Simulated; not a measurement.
**Ba on W(100): change of the work function**

Wanted: Δφ(θ) for Ba/W(100), starting from the top site.

Calculated with an electronic-structure code; plane-wave DFT, PBE, built-in PAW, in the first sound run; inputs show where later runs differ.

Report form: the programs' logs are mostly left out.

### 1. The structure

The cell holds 5 atoms: 5 W. Its edges and angles: a = 3.160 Å, b = 3.160 Å, c = 24.320 Å, α = 90.0°, β = 90.0°, γ = 90.0°. Vacuum lies along c.

### 2. The clean slab

The bare slab comes first, as the zero from which every change is counted. The two lowest layers are held at bulk places and the upper ones relax. The dipole correction removes the false field that a one-sided slab makes across the periodic vacuum, so each face gets a flat vacuum level of its own.

File input.yaml:

```yaml
crystal:
  lattice:
    - [3.16, 0.0, 0.0]
    - [0.0, 3.16, 0.0]
    - [0.0, 0.0, 24.32]
  atoms:
    - { symbol: W, position: [0.0, 0.0, 0.3700657895] }
    - { symbol: W, position: [0.5, 0.5, 0.4350328947] }
    - { symbol: W, position: [0.0, 0.0, 0.5] }
    - { symbol: W, position: [0.5, 0.5, 0.5649671053] }
    - { symbol: W, position: [0.0, 0.0, 0.6299342105] }
kpoints:
  mp_grid: { grid: [10, 10, 1] }
hamiltonian:
  xc: pbe
scf:
  occupations: { method: fermi_dirac, width: 0.1 }
  convergence: { dr2_threshold: 1.0e-08 }
efield:
  axis: 3
  dipole_correction: true
  ramp_position: 0.97
  ramp_width: 0.06
relax:
  f_tol: 0.02
  max_steps: 60
  constraints: [{ sites: [0, 1] }]
output:
  write_potential: true
  write_density: true
  volumetric_format: npy
```

On the command line:

```bash
dft run input.yaml --threads 4 --pin off --max-ram 12288MiB --backend cpu --events-out ev --progress --plain --runs-dir out
```

It took 22 s on 4 threads of Arm Neoverse V1, shared host; peak memory 0.62 GiB; 84 s of CPU time.

Step by step:

```
step  energy less that of the first step (eV)  largest force component (eV/Å)
   1                                   0.0000                          1.6387
   2                                   0.2072                          2.8808
   3                                  -0.1200                          0.1109
   4                                  -0.1207                          0.0114
```

Relaxation step 2 was tried and not accepted.

The run keeps the 8 symmetry operations that it works with, so distortions that break them were not tested.

The atoms that moved most (Å):

```
atom     dx     dy      dz  length
  W5  0.000  0.000  -0.094   0.094
  W4  0.000  0.000   0.060   0.060
```

Numbers from this step:

| Quantity | Value |
| --- | --- |
| energy at zero smearing | -51918.9410 eV |
| work function, upper face | 4.140 eV |
| work function, lower face | 4.249 eV |
| dipole along the normal | 0.006030 e·Å |
| step between the vacuum levels | -0.1093 eV |

Running mean over 1.58 Å of the planar mean; the ramp of the sawtooth is left out. Table of electron's electrostatic potential energy less the Fermi level by z:

```
z (Å)  electron's electrostatic potential energy less the Fermi level (eV)
  3.0                                                                 4.25
  3.5                                                                 4.25
  4.0                                                                 4.25
  4.5                                                                 4.25
  5.0                                                                 4.24
  5.5                                                                 4.22
  6.0                                                                 4.16
  6.5                                                                 3.97
  7.0                                                                 3.41
  7.5                                                                 1.69
  8.0                                                                -2.57
  8.5                                                                -7.98
  9.0                                                                -11.3
  9.5                                                                -12.1
 10.0                                                                -12.3
 10.5                                                                -12.5
 11.0                                                                -12.7
 11.5                                                                -12.7
 12.0                                                                -12.6
 12.5                                                                -12.2
 13.0                                                                -12.0
 13.5                                                                -12.4
 14.0                                                                -13.4
 14.5                                                                -13.9
 15.0                                                                -13.0
 15.5                                                                -10.1
 16.0                                                                -5.09
 16.5                                                               0.0723
 17.0                                                                 2.80
 17.5                                                                 3.69
 18.0                                                                 3.99
 18.5                                                                 4.09
 19.0                                                                 4.12
 19.5                                                                 4.13
 20.0                                                                 4.14
 20.5                                                                 4.14
 21.0                                                                 4.14
```

The relaxation took 4 steps and lowered the energy by 0.12 eV; the largest force on the free atoms ends at 0.011 eV/Å.

The work function of the upper face is 4.14 eV.

### 3. Adsorbate added, coverage 0.25 ML

System of this step: BaW20 (Ba/W(100)). The cell holds 21 atoms: 20 W and 1 Ba. Cell: a = 6.320 Å, b = 6.320 Å, c = 28.184 Å, α = 90.0°, β = 90.0°, γ = 90.0°. Vacuum lies along c.

The clean slab as it ended is repeated in the plane and the adsorbate is set on one face; the cell's size fixes the coverage, and the k-mesh shrinks with it to keep the sampling density about even. Adsorbate and upper layers relax, since the dipole depends on the height.

File input.yaml:

```yaml
crystal:
  lattice:
    - [6.32, 0.0, 0.0]
    - [0.0, 6.32, 0.0]
    - [0.0, 0.0, 28.1843886847]
  atoms:
    - { symbol: W, position: [0.0, 0.0, 0.3193257126] }
    - { symbol: W, position: [0.25, 0.25, 0.3753851154] }
    - { symbol: W, position: [0.0, 0.0, 0.4313359278] }
    - { symbol: W, position: [0.25, 0.25, 0.489640193] }
    - { symbol: W, position: [0.0, 0.0, 0.5402241949] }
    - { symbol: W, position: [0.0, 0.5, 0.3193257126] }
    - { symbol: W, position: [0.25, 0.75, 0.3753851154] }
    - { symbol: W, position: [0.0, 0.5, 0.4313359278] }
    - { symbol: W, position: [0.25, 0.75, 0.489640193] }
    - { symbol: W, position: [0.0, 0.5, 0.5402241949] }
    - { symbol: W, position: [0.5, 0.0, 0.3193257126] }
    - { symbol: W, position: [0.75, 0.25, 0.3753851154] }
    - { symbol: W, position: [0.5, 0.0, 0.4313359278] }
    - { symbol: W, position: [0.75, 0.25, 0.489640193] }
    - { symbol: W, position: [0.5, 0.0, 0.5402241949] }
    - { symbol: W, position: [0.5, 0.5, 0.3193257126] }
    - { symbol: W, position: [0.75, 0.75, 0.3753851154] }
    - { symbol: W, position: [0.5, 0.5, 0.4313359278] }
    - { symbol: W, position: [0.75, 0.75, 0.489640193] }
    - { symbol: W, position: [0.5, 0.5, 0.5402241949] }
    - { symbol: Ba, position: [0.0, 0.0, 0.6806742874] }
kpoints:
  mp_grid: { grid: [5, 5, 1] }
hamiltonian:
  xc: pbe
scf:
  occupations: { method: fermi_dirac, width: 0.1 }
  convergence: { dr2_threshold: 1.0e-08 }
efield:
  axis: 3
  dipole_correction: true
  ramp_position: 0.97
  ramp_width: 0.06
relax:
  f_tol: 0.02
  max_steps: 60
  constraints: [{ sites: [0, 1, 5, 6, 10, 11, 15, 16] }]
output:
  bader: true
  dos: { projected: true, e_range: [-8, 4] }
  write_potential: true
  write_density: true
  volumetric_format: npy
  elf: true
```

Run time: 8 min. Hardware: 4 threads; peak memory 4.2 GiB; 32 min of CPU time.

The steps of the relaxation:

```
step  energy less that of the first step (eV)  largest force component (eV/Å)
   1                                   0.0000                          1.0062
   2                                  -0.1429                          1.0852
   3                                  -0.4067                          1.0561
   4                                  -0.6139                          0.9040
   5                                  -0.7637                          0.6222
   6                                  -0.8566                          0.3907
   7                                  -0.8884                          0.1675
   8                                  -0.8914                          0.0171
```

The run keeps the 8 symmetry operations that it works with, so distortions that break them were not tested.

The atoms that moved most (Å):

```
atom      dx      dy      dz  length
Ba21   0.000   0.000  -1.105   1.105
 W15   0.000   0.000   0.035   0.035
 W10   0.000   0.000   0.035   0.035
  W5   0.000   0.000  -0.029   0.029
 W20   0.000   0.000   0.021   0.021
  W4   0.011   0.011  -0.008   0.018
  W9   0.011  -0.011  -0.008   0.018
 W14  -0.011   0.011  -0.008   0.018
```

The relaxed structure:

```xyz
21
Lattice="6.3200 0.0000 0.0000 0.0000 6.3200 0.0000 0.0000 0.0000 28.1844" Properties=species:S:1:pos:R:3
W     0.0000    0.0000    9.0000
W     1.5800    1.5800   10.5800
W     0.0000    0.0000   12.1619
W     1.5912    1.5912   13.7919
W     0.0000    0.0000   15.1974
W     0.0000    3.1600    9.0000
W     1.5800    4.7400   10.5800
W     0.0000    3.1600   12.1627
W     1.5912    4.7288   13.7919
W     0.0000    3.1600   15.2606
W     3.1600    0.0000    9.0000
W     4.7400    1.5800   10.5800
W     3.1600    0.0000   12.1627
W     4.7288    1.5912   13.7919
W     3.1600    0.0000   15.2606
W     3.1600    3.1600    9.0000
W     4.7400    4.7400   10.5800
W     3.1600    3.1600   12.1577
W     4.7288    4.7288   13.7919
W     3.1600    3.1600   15.2465
Ba    0.0000    0.0000   18.0798
```

This step gave:

```
energy at zero smearing        : -213626.0120 eV
work function, upper face      : 2.116 eV
work function, lower face      : 4.244 eV
dipole along the normal        : 0.4698 e·Å
step between the vacuum levels : -2.128 eV
```

Running mean over 1.58 Å of the planar mean; the ramp of the sawtooth is left out. Table of electron's electrostatic potential energy less the Fermi level by z:

z (Å), electron's electrostatic potential energy less the Fermi level (eV) and a bar from the least value:
```
        4        4.2 ##############################
        5        4.2 ##############################
        6        4.2 ##############################
        7        3.4 #############################
        8       -2.6 ##################
        9      -11.3 ###
       10      -12.3 ##
       11      -12.6 #
       12      -12.6 #
       13      -12.2 ##
       14      -13.3 
       15      -12.8 #
       16       -5.2 ##############
       17        0.7 ########################
       18       -1.4 ####################
       19       -0.2 ######################
       20        1.6 #########################
       21        2.0 ##########################
       22        2.1 ##########################
       23        2.1 ##########################
       24        2.1 ##########################
       25        2.1 ##########################
```

The density of states has structure finer than the step of the table below, so its rows give means over 0.5 eV, whole bins alone (the curve runs from -8 to 1.95 eV). Peaks (eV: height): -4.12: 39.6, -3.07: 41.4, -2.50: 47.0, -2.23: 41.7, -0.27: 39.9, 1.08: 72.0, 1.47: 47.1.

The density of states by energy, zero at the Fermi level; means over each step:

```
energy (eV)  density of states (states/eV a cell)
       -7.5                                 0.898
       -7.0                                  2.55
       -6.5                                  3.10
       -6.0                                  6.45
       -5.5                                  7.69
       -5.0                                  14.9
       -4.5                                  13.5
       -4.0                                  25.2
       -3.5                                  13.1
       -3.0                                  21.8
       -2.5                                  27.6
       -2.0                                  24.4
       -1.5                                  23.2
       -1.0                                  14.5
       -0.5                                  22.8
        0.0                                  23.6
        0.5                                  21.3
        1.0                                  25.3
        1.5                                  27.0
```

Projected DOS per atom over height of the atomic layer and energy from the Fermi level. Layers: W4 W4 W4 W4 W4 Ba from below.

Ten even steps from '0' (0.00 states/eV) to '9' (2.19 states/eV), each cell a mean:
```
655431
734341
624251
512261
912192
931371
321242
644351
545450
766570
465740
354530
243420
565550
123320
145410
023210
012100
000000
000100
000000
000000
```
Columns: height of the atomic layer (Å) from 9 to 18.1 (not evenly spaced); rows upwards: energy from the Fermi level (eV) from -7.96 to 1.95.

ELF in the ca plane at fractional y = 0.000, with atoms of W and Ba within 0.2 Å of it. It is the smooth field of the valence electrons, not physical close to the nuclei.

Ten even steps from '0' (0.00) to '9' (0.87), each cell a mean:
```
64752433754733425647622784159841122321100000
76534543466534533666422599899731122221000000
22334554322234543222343368997421122221000000
33454445433454455433454223443111222210000000
33454445433454455433455310000011222100000000
33334554322234553322233320000011111000000000
77634543466534543566422222111111100000000000
64752433754732425746721222222111100000000000
41652423732732425614721222222211000000000000
77743532677733534777621222211111100000000000
44334553344334543344323321000011110000000000
22345455322344454322344310000011221100000000
44454445544554455544454211221111222110000000
22345455322344454322343236775311122211000000
44434543344334543444332489999621122221000000
76743532677733435767522696479731122321100000
41652423732732426515612782039841122321100000
```
Columns run along c (16.0 Å, from fractional 0.31 to 0.88 of the cell), rows up along a (6.3 Å). Atoms in or near the plane, at fractional coordinates: W at (0.32, 0.00), W at (0.43, 0.00), W at (0.54, 0.00), W at (0.32, 0.50), W at (0.43, 0.50), W at (0.54, 0.50), Ba at (0.64, 0.00).

Valence density in the ca plane at fractional y = 0.000, with atoms of W and Ba within 0.2 Å of it. It is the smooth field of the valence electrons, not physical close to the nuclei.

Ten even steps from '0' (0.0 e/Å³) to '9' (5.1 e/Å³), each cell a mean:
```
99830001699720014998300122122000000000000000
45310000255310001454100012221000000000000000
11100000011000000110000001110000000000000000
00000000000000000000000000000000000000000000
00000000000000000000000000000000000000000000
11100000011000000111000000000000000000000000
46410000255310001454100000000000000000000000
99830001699720003899400000000000000000000000
98930001799820003989500000000000000000000000
78620001488510002687300000000000000000000000
22210000122100001222000000000000000000000000
00000000000000000000000000000000000000000000
00000000000000000000000000000000000000000000
00000000000000000000000000000000000000000000
23210000122100001232000011211000000000000000
79620001488510003797200122221000000000000000
98930001799820014989400121012000000000000000
```
Columns run along c (16.0 Å, from fractional 0.31 to 0.88 of the cell), rows up along a (6.3 Å). Atoms in or near the plane, at fractional coordinates: W at (0.32, 0.00), W at (0.43, 0.00), W at (0.54, 0.00), W at (0.32, 0.50), W at (0.43, 0.50), W at (0.54, 0.50), Ba at (0.64, 0.00).

Electrostatic potential energy in the ca plane at fractional y = 0.000, with atoms of W and Ba within 0.2 Å of it. With pseudopotentials it is smooth inside the atoms' cores, unlike the true potential.

Ten even steps from '0' (-61 eV) to '9' (8 eV), each cell a mean:
```
00148996200168984001488643234799999999999999
32479998532589996424789854346899999999999999
77899999877899998878999986678999999999999999
99999999999999999999999998889999999999999999
99999999999999999999999999999999999999999999
77899999877899999877899999999999999999999999
32479998532589997423689999999999999999999999
00148996200168985100379999999999999999999999
00048996100158984000379999999999999999999999
10268997410379986201589999999999999999999999
65689998755789998656799999999999999999999999
88999999988999999988999999999999999999999999
99999999999999999999999999999999999999999999
88999999988999999889999988788999999999999999
55689998755789998656899875557899999999999999
10258997310379985102588743335799999999999999
00048996100158983000378642234789999999999999
```
Columns run along c (16.0 Å, from fractional 0.31 to 0.88 of the cell; values clipped at the 3rd and 97th percentile), rows up along a (6.3 Å). Atoms in or near the plane, at fractional coordinates: W at (0.32, 0.00), W at (0.43, 0.00), W at (0.54, 0.00), W at (0.32, 0.50), W at (0.43, 0.50), W at (0.54, 0.50), Ba at (0.64, 0.00).

The relaxation took 8 steps and lowered the energy by 0.89 eV; the largest force on the free atoms ends at 0.017 eV/Å.

By hand: a sheet of dipoles makes a step −p/(ε₀A) in the electron's potential. With e/ε₀ = 180.95 V·Å, p = 0.4698 e·Å and A = 39.94 Å², that is −180.95 × (0.4698) / 39.94 = -2.128 eV, and the two vacuum levels of the run differ by -2.128 eV.

The covered face has 2.12 eV, -2.02 eV against the clean one; the bare back face has moved by -0.01 eV, a measure of how thin the slab is.

(Part 1 of 3 ends here.)

[Logs are printed without paths, hosts, clocks, repeated set-up lines and the standing remarks that a program may print on its own settings, such as how far it seeks lower states.]

[Hosts, paths, dates, database ids (printed as entryN), source tags and the programs' standing remarks are cut or masked in the printed files.]

[Maps of the electrostatic potential energy from the program leave out the sawtooth potential of an applied field or a dipole correction, so their vacuum need not be flat; planar profiles and work functions include it.]

[The density of states shown here was stored with 400 of the rows of the run's finer table, so its peaks can read low, often by over a quarter, or be missed, and its means over a window can be off by a tenth or more.]
